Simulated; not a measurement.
```xyz
7
Lattice="2.712 1.566 19.811 -2.712 1.566 19.811 0.000 -3.132 19.811" Properties=species:S:1:pos:R:3 pbc="T T T" subject="A hypothetical structure for Cs4SrV2" method="DFT, PBEsol, plane-wave PAW, files of the set soft_1, scalar-relativistic, ferromagnetic start, cell and ions relaxed at zero pressure; PAW set soft_1 (and 1 further level or step)" program="unnamed code" settings_of_one_run="cutoff 420 eV, 5×5×5 k-mesh, Fermi-Dirac occupations, smearing width 0.05 eV, collinear spin, PAW set soft 1, starting moments 0 0 0 0 0 2 2 μB" cost="2 runs, 7.4 min in all on 4 threads of INTEL XEON PLATINUM 8581C at 2.10GHz (Emerald Rapids), shared host (the runs of this entry)" notes="In doubt: warnings of the run leave room for a lower electronic state, so energies may not be the lowest and differences between runs may mislead. The run is spin-polarised, with a total moment of 7.79 μB a cell (absolute 8.46). The program’s warnings: other magnetic order. Bands cross the Fermi level, so it is a metal or semimetal at this level. Spin-orbit coupling is left out, which can matter for elements this heavy. The program estimates, without running it, that another magnetic order lies lower than the one relaxed here." space_group_relaxed="R-3m" conventional_cell="a = 5.424, b = 5.424, c = 59.434 Å; α = 90.0°, β = 90.0°, γ = 120.0°" volume_per_atom="72.12 Å³ (guess 56.35)" total_moment="7.79 μB in the cell of 7 atoms"
Cs    0.000    0.000   36.272
Cs    0.000    0.000   23.162
Cs    0.000    0.000   51.680
Cs    0.000    0.000    7.753
Sr    0.000    0.000    0.000
V     0.000    0.000   39.825
V     0.000    0.000   19.609
```

[Logs are printed without paths, hosts, clocks, repeated set-up lines and the standing remarks that a program may print on its own settings, such as how far it seeks lower states.]

[Hosts, paths, dates, database ids (printed as entryN), source tags and the programs' standing remarks are cut or masked in the printed files.]
